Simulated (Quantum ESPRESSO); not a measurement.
# Al2Cu: valence-band photoemission, part 6 of 14

What would valence photoemission of Al2Cu look like, and what sets its shape?

Quantum ESPRESSO 7.5; DFT, PBEsol, plane waves, ultrasoft GBRV pseudopotentials, scalar-relativistic (the session's first sound run).

So far. Step 5 (The base run: bands): Of the bands kept, 5 cross the Fermi level on this path. Step 6 (With LDA: self-consistent run): The run ends at a pressure of -6.33 GPa, with forces up to 0.12 eV/Å.

## Step 7: With LDA: levels for the DOS

Level of this step: DFT, LDA, plane waves, ultrasoft GBRV pseudopotentials, scalar-relativistic (Quantum ESPRESSO).

The levels for the density of states are solved on the fixed potential, without another SCF cycle.

Input file nscf.in:

```
&control
  calculation = 'nscf'
  prefix = 'pes'
  outdir = './tmp'
  pseudo_dir = './pp'
  verbosity = 'high'
/
&system
  ibrav = 0
  nat = 6
  ntyp = 2
  ecutwfc = 40.0
  ecutrho = 200.0
  occupations = 'smearing'
  nbnd = 41
  smearing = 'fd'
  degauss = 0.00367
/
&electrons
  conv_thr = 3.6e-08
  mixing_beta = 0.5
  electron_maxstep = 120
  diago_full_acc = .true.
/
ATOMIC_SPECIES
Cu 63.5460 cu_lda_v1.2.uspp.F.UPF
Al 26.9815 al_lda_v1.uspp.F.UPF
CELL_PARAMETERS angstrom
 -3.033500000 3.033500000 2.438500000
 3.033500000 -3.033500000 2.438500000
 3.033500000 3.033500000 -2.438500000
ATOMIC_POSITIONS crystal
Cu 0.250000000 0.250000000 0.000000000
Cu 0.750000000 0.750000000 0.000000000
Al 0.341900000 0.158100000 0.500000000
Al 0.841900000 0.341900000 0.183800000
Al 0.658100000 0.841900000 0.500000000
Al 0.158100000 0.658100000 0.816200000
K_POINTS automatic
14 14 14 0 0 0
```

Started as:

```sh
$ OMP_NUM_THREADS=1 mpirun -n 4 pw.x -nk 4 -in nscf.in > nscf.out
```

The log of the run:

```text
[banner, memory and clock lines left out]
Program PWSCF v.7.5 starts

          URL

     Atomic positions and unit cell read from directory:
     ./tmp/pes.save/

     Message from routine setup:
     using ibrav=0 with symmetry is DISCOURAGED, use correct ibrav instead

     G-vector sticks info

     bravais-lattice index     =            0
     lattice parameter (alat)  =       9.3251  a.u.
     unit-cell volume          =     605.7136 (a.u.)^3
     number of atoms/cell      =            6
     number of atomic types    =            2
     number of electrons       =        50.00
     number of Kohn-Sham states=           41
     kinetic-energy cutoff     =      40.0000  Ry
     charge density cutoff     =     200.0000  Ry
     Exchange-correlation= SLA  PZ   NOGX NOGC
                           (   1   1   0   0   0   0   0)

     celldm(1)=   9.325090  celldm(2)=   0.000000  celldm(3)=   0.000000
     celldm(4)=   0.000000  celldm(5)=   0.000000  celldm(6)=   0.000000

     crystal axes: (cart. coord. in units of alat)
               a(1) = (  -0.614738   0.614738   0.494161 )
               a(2) = (   0.614738  -0.614738   0.494161 )
               a(3) = (   0.614738   0.614738  -0.494161 )

     reciprocal axes: (cart. coord. in units 2 pi/alat)
               b(1) = (  0.000000  0.813355  1.011816 )
               b(2) = (  0.813355  0.000000  1.011816 )
               b(3) = (  0.813355  0.813355  0.000000 )

     PseudoPot. # 1 for Cu read from file:
     ./pp/cu_lda_v1.2.uspp.F.UPF
     Pseudo is Ultrasoft + core correction, Zval = 19.0
     Generated by new atomic code, or converted to UPF format
     Using radial grid of  867 points,  6 beta functions with:
                l(1) =   0
                l(2) =   0
                l(3) =   1
                l(4) =   1
                l(5) =   2
                l(6) =   2
     Q(r) pseudized with  8 coefficients,  rinner =    1.150   1.150   1.150
                                                       1.150   1.150

     PseudoPot. # 2 for Al read from file:
     ./pp/al_lda_v1.uspp.F.UPF
     Pseudo is Ultrasoft + core correction, Zval =  3.0
     Generated by new atomic code, or converted to UPF format
     Using radial grid of  893 points,  3 beta functions with:
                l(1) =   0
                l(2) =   1
                l(3) =   2
     Q(r) pseudized with  8 coefficients,  rinner =    0.900   0.900   0.900
                                                       0.900   0.900

     atomic species   valence    mass     pseudopotential
     Cu               19.00    63.54600     Cu( 1.00)
     Al                3.00    26.98150     Al( 1.00)

     16 Sym. Ops., with inversion, found ( 8 have fractional translation)

                                    s                        frac. trans.

      isym =  1     identity

 cryst.   s( 1) = (     1          0          0      )
                  (     0          1          0      )
                  (     0          0          1      )

 cart.    s( 1) = (  1.0000000  0.0000000  0.0000000 )
                  (  0.0000000  1.0000000 -0.0000000 )
                  (  0.0000000  0.0000000  1.0000000 )

      isym =  2     180 deg rotation - cart. axis [0,0,1]

 cryst.   s( 2) = (     0          1          0      )
                  (     1          0          0      )
                  (    -1         -1         -1      )

 cart.    s( 2) = ( -1.0000000 -0.0000000  0.0000000 )
                  ( -0.0000000 -1.0000000 -0.0000000 )
                  ( -0.0000000 -0.0000000  1.0000000 )

      isym =  3     180 deg rotation - cart. axis [0,1,0]

 cryst.   s( 3) = (     0          0          1      )    f =(  0.5000000 )
                  (    -1         -1         -1      )       (  0.5000000 )
                  (     1          0          0      )       (  0.0000000 )

 cart.    s( 3) = ( -1.0000000  0.0000000 -0.0000000 )    f =(  0.0000000 )
                  ( -0.0000000  1.0000000  0.0000000 )       (  0.0000000 )
                  ( -0.0000000  0.0000000 -1.0000000 )       (  0.4941611 )

      isym =  4     180 deg rotation - cart. axis [1,0,0]

 cryst.   s( 4) = (    -1         -1         -1      )    f =(  0.5000000 )
                  (     0          0          1      )       (  0.5000000 )
                  (     0          1          0      )       (  0.0000000 )

 cart.    s( 4) = (  1.0000000 -0.0000000 -0.0000000 )    f =(  0.0000000 )
                  (  0.0000000 -1.0000000  0.0000000 )       (  0.0000000 )
                  ( -0.0000000 -0.0000000 -1.0000000 )       (  0.4941611 )

      isym =  5     180 deg rotation - cart. axis [1,1,0]

 cryst.   s( 5) = (    -1          0          0      )    f =(  0.5000000 )
                  (     0         -1          0      )       (  0.5000000 )
                  (     1          1          1      )       (  0.0000000 )

 cart.    s( 5) = (  0.0000000  1.0000000 -0.0000000 )    f =(  0.0000000 )
                  (  1.0000000  0.0000000  0.0000000 )       (  0.0000000 )
                  (  0.0000000  0.0000000 -1.0000000 )       (  0.4941611 )

      isym =  6     180 deg rotation - cart. axis [1,-1,0]

 cryst.   s( 6) = (     0         -1          0      )    f =(  0.5000000 )
                  (    -1          0          0      )       (  0.5000000 )
                  (     0          0         -1      )       (  0.0000000 )

 cart.    s( 6) = ( -0.0000000 -1.0000000 -0.0000000 )    f =(  0.0000000 )
                  ( -1.0000000 -0.0000000  0.0000000 )       (  0.0000000 )
                  ( -0.0000000 -0.0000000 -1.0000000 )       (  0.4941611 )

      isym =  7      90 deg rotation - cart. axis [0,0,-1]

 cryst.   s( 7) = (     1          1          1      )
                  (     0          0         -1      )
                  (    -1          0          0      )

 cart.    s( 7) = ( -0.0000000  1.0000000  0.0000000 )
                  ( -1.0000000  0.0000000 -0.0000000 )
                  ( -0.0000000  0.0000000  1.0000000 )

      isym =  8      90 deg rotation - cart. axis [0,0,1]

 cryst.   s( 8) = (     0          0         -1      )
                  (     1          1          1      )
                  (     0         -1          0      )

 cart.    s( 8) = (  0.0000000 -1.0000000  0.0000000 )
                  (  1.0000000 -0.0000000 -0.0000000 )
                  (  0.0000000  0.0000000  1.0000000 )

      isym =  9     inversion

 cryst.   s( 9) = (    -1          0          0      )
[...]
cart.    s( 9) = ( -1.0000000 -0.0000000 -0.0000000 )
[...]
isym = 10     inv. 180 deg rotation - cart. axis [0,0,1]

 cryst.   s(10) = (     0         -1          0      )
[...]
6.3702   6.6237   6.6237   6.9055   6.9055   7.8178   8.4631   8.6661
     8.6661   9.0457   9.3546   9.9351  11.2260  11.2260  11.4549  15.0022
    15.0022  15.6135  15.8993  21.4231  22.4027  22.5588  22.5588  22.6072
    22.9868

     occupation numbers
     1.0000   1.0000   1.0000   1.0000   1.0000   1.0000   1.0000   1.0000
     1.0000   1.0000   1.0000   1.0000   1.0000   1.0000   1.0000   1.0000
     1.0000   1.0000   1.0000   1.0000   1.0000   1.0000   1.0000   1.0000
     1.0000   1.0000   0.9999   0.0765   0.0000   0.0000   0.0000   0.0000
     0.0000   0.0000   0.0000   0.0000   0.0000   0.0000   0.0000   0.0000
     0.0000

          k = 0.0581 0.0581 0.0000 (  2591 PWs)   bands (ev):

  -103.0086-102.9992 -60.8504 -60.8504 -60.8441 -60.8413 -60.8413 -60.7459
    -0.8750   4.4598   4.6979   4.7033   4.7259   5.6078   5.7770   6.0576
     6.3269   6.4811   6.6233   6.6237   6.9655   8.1406   8.3569   8.4868
     8.7144   9.1253   9.4825  10.1819  11.3506  11.3897  11.5426  14.3011
    14.4127  16.3666  16.5753  21.2343  21.5307  21.9648  22.7546  22.7841
    23.0141

     occupation numbers
     1.0000   1.0000   1.0000   1.0000   1.0000   1.0000   1.0000   1.0000
     1.0000   1.0000   1.0000   1.0000   1.0000   1.0000   1.0000   1.0000
     1.0000   1.0000   1.0000   1.0000   1.0000   1.0000   1.0000   1.0000
[...]
0.0000

          k = 0.1162 0.1162 0.0000 (  2599 PWs)   bands (ev):

  -103.0086-102.9992 -60.8504 -60.8504 -60.8441 -60.8413 -60.8413 -60.7459
[...]
22.6265

     occupation numbers
[...]
0.0000

          k = 0.1743 0.1743 0.0000 (  2600 PWs)   bands (ev):

  -103.0086-102.9992 -60.8504 -60.8504 -60.8441 -60.8413 -60.8413 -60.7459
[...]
22.3813

     occupation numbers
[...]
0.0000

          k = 0.2324 0.2324 0.0000 (  2590 PWs)   bands (ev):

  -103.0086-102.9992 -60.8504 -60.8504 -60.8441 -60.8413 -60.8413 -60.7459
[...]
22.2569

     occupation numbers
[...]
0.0000

          k = 0.2905 0.2905 0.0000 (  2594 PWs)   bands (ev):

  -103.0086-102.9992 -60.8504 -60.8504 -60.8441 -60.8413 -60.8413 -60.7459
[...]
21.9003

     occupation numbers
[...]
0.0000

          k = 0.3486 0.3486 0.0000 (  2592 PWs)   bands (ev):

  -103.0086-102.9992 -60.8504 -60.8504 -60.8441 -60.8413 -60.8413 -60.7459
[...]
22.6422

     occupation numbers
[...]
0.0000

          k =-0.4067-0.4067 0.0000 (  2584 PWs)   bands (ev):

  -103.0086-102.9992 -60.8504 -60.8504 -60.8441 -60.8413 -60.8413 -60.7459
[...]
23.1507

     occupation numbers
[...]
0.0000

          k = 0.0581 0.0000 0.0723 (  2595 PWs)   bands (ev):

  -103.0085-102.9993 -60.8502 -60.8502 -60.8429 -60.8414 -60.8414 -60.7471
[...]
occupation numbers
[...]
k = 0.1162 0.0581 0.0723 (  2601 PWs)   bands (ev):

  -103.0085-102.9993 -60.8502 -60.8502 -60.8429 -60.8414 -60.8414 -60.7471
[...]
occupation numbers
[...]
k = 0.1743 0.1162 0.0723 (  2599 PWs)   bands (ev):

  -103.0085-102.9993 -60.8502 -60.8502 -60.8429 -60.8414 -60.8414 -60.7471
[...]
occupation numbers
[...]
k = 0.2324 0.1743 0.0723 (  2594 PWs)   bands (ev):

  -103.0085-102.9993 -60.8503 -60.8502 -60.8429 -60.8414 -60.8414 -60.7471
[...]
occupation numbers
[...]
k = 0.2905 0.2324 0.0723 (  2592 PWs)   bands (ev):

  -103.0085-102.9993 -60.8503 -60.8502 -60.8429 -60.8414 -60.8414 -60.7471
[...]
occupation numbers
[...]
k = 0.3486 0.2905 0.0723 (  2585 PWs)   bands (ev):

  -103.0085-102.9993 -60.8503 -60.8502 -60.8429 -60.8415 -60.8414 -60.7471
[...]
occupation numbers
[...]
k = 0.4067 0.3486 0.0723 (  2586 PWs)   bands (ev):

  -103.0085-102.9993 -60.8503 -60.8502 -60.8429 -60.8415 -60.8414 -60.7471
[...]
occupation numbers
[...]
k = 0.1162 0.0000 0.1445 (  2590 PWs)   bands (ev):

  -103.0081-102.9996 -60.8499 -60.8499 -60.8418 -60.8418 -60.8392 -60.7507
[...]
occupation numbers
[...]
k = 0.1743 0.0581 0.1445 (  2597 PWs)   bands (ev):

[...]
k = 0.0581-0.0581 0.1445 (  2593 PWs)   bands (ev):

[...]
k = 0.0581-0.1162 0.2168 (  2598 PWs)   bands (ev):

[...]
k = 0.0581-0.1743 0.2891 (  2606 PWs)   bands (ev):

[...]
k = 0.1162-0.1162 0.2891 (  2600 PWs)   bands (ev):

[...]
k = 0.0581-0.2324 0.3614 (  2601 PWs)   bands (ev):

[...]
k = 0.1162-0.1743 0.3614 (  2595 PWs)   bands (ev):

[...]
[... cut ...]
[...]
k =-0.5229-0.3486-0.0723 (  2587 PWs)   bands (ev):

[...]
k =-0.4648-0.3486 0.0000 (  2586 PWs)   bands (ev):

[...]
k = 0.4067 0.4067 0.2891 (  2582 PWs)   bands (ev):

[...]
k =-0.0000-0.0000 0.2891 (  2605 PWs)   bands (ev):

[...]
k = 0.2905 0.2324 0.3614 (  2584 PWs)   bands (ev):

[...]
k = 0.3486 0.2905 0.3614 (  2586 PWs)   bands (ev):

[...]
k = 0.4067 0.3486 0.3614 (  2584 PWs)   bands (ev):

  -103.0059-103.0018 -60.8478 -60.8478 -60.8439 -60.8439 -60.8163 -60.7737
[...]
occupation numbers
[...]
k =-0.0000-0.0581 0.3614 (  2607 PWs)   bands (ev):

  -103.0059-103.0018 -60.8478 -60.8478 -60.8439 -60.8439 -60.8164 -60.7737
[...]
occupation numbers
[...]
k = 0.3486 0.2324 0.4336 (  2578 PWs)   bands (ev):

  -103.0049-103.0028 -60.8469 -60.8468 -60.8448 -60.8448 -60.8060 -60.7841
[...]
occupation numbers
[...]
k = 0.4067 0.2905 0.4336 (  2585 PWs)   bands (ev):

  -103.0049-103.0028 -60.8469 -60.8468 -60.8448 -60.8448 -60.8060 -60.7841
[...]
occupation numbers
[...]
0.0000

          k = 0.4648 0.3486 0.4336 (  2584 PWs)   bands (ev):

  -103.0049-103.0028 -60.8469 -60.8468 -60.8449 -60.8448 -60.8060 -60.7841
[...]
21.4504

     occupation numbers
[...]
0.0000

          k = 0.0000-0.1162 0.4336 (  2602 PWs)   bands (ev):

  -103.0049-103.0028 -60.8468 -60.8468 -60.8448 -60.8448 -60.8060 -60.7841
[...]
20.6343

     occupation numbers
[...]
0.0000

          k = 0.0581-0.0581 0.4336 (  2608 PWs)   bands (ev):

  -103.0049-103.0028 -60.8468 -60.8468 -60.8449 -60.8448 -60.8060 -60.7841
[...]
20.7970

     occupation numbers
[...]
0.0000

          k = 0.4067 0.2324 0.5059 (  2588 PWs)   bands (ev):

  -103.0039-103.0039 -60.8459 -60.8459 -60.8458 -60.8458 -60.7951 -60.7951
     1.9330   1.9330   3.4486   3.4486   5.4937   5.4937   5.6350   5.6350
     5.6809   5.6809   5.8432   5.8432   6.2329   6.2329   8.8956   8.8956
    10.2242  10.2242  12.3529  12.3529  13.6667  13.6667  14.7330  14.7330
    16.0284  16.0284  16.6527  16.6527  20.0143  20.0143  20.8786  20.8786
    21.7210

     occupation numbers
     1.0000   1.0000   1.0000   1.0000   1.0000   1.0000   1.0000   1.0000
     1.0000   1.0000   1.0000   1.0000   1.0000   1.0000   1.0000   1.0000
     1.0000   1.0000   1.0000   1.0000   1.0000   1.0000   1.0000   1.0000
     0.0003   0.0003   0.0000   0.0000   0.0000   0.0000   0.0000   0.0000
     0.0000   0.0000   0.0000   0.0000   0.0000   0.0000   0.0000
```

Elapsed: 1.8 min, on 4 MPI ranks of Intel Xeon Platinum 8488C (Sapphire Rapids), shared host; 7.2 min of CPU time.

This step gave:

```yaml
fermi_energy: 9.811 eV
```

[end of part 6 of 14]

[Logs are printed without paths, hosts, clocks, repeated set-up lines and the standing remarks that a program may print on its own settings, such as how far it seeks lower states.]

[Hosts, paths, dates, database ids (printed as entryN), source tags and the programs' standing remarks are cut or masked in the printed files.]

[Maps of the electrostatic potential energy from the unnamed code leave out the sawtooth potential of an applied field or a dipole correction, so their vacuum need not be flat; work functions include it.]

[Peak lists hold at most the 14 tallest peaks of each spectrum; further lines can be left out.]
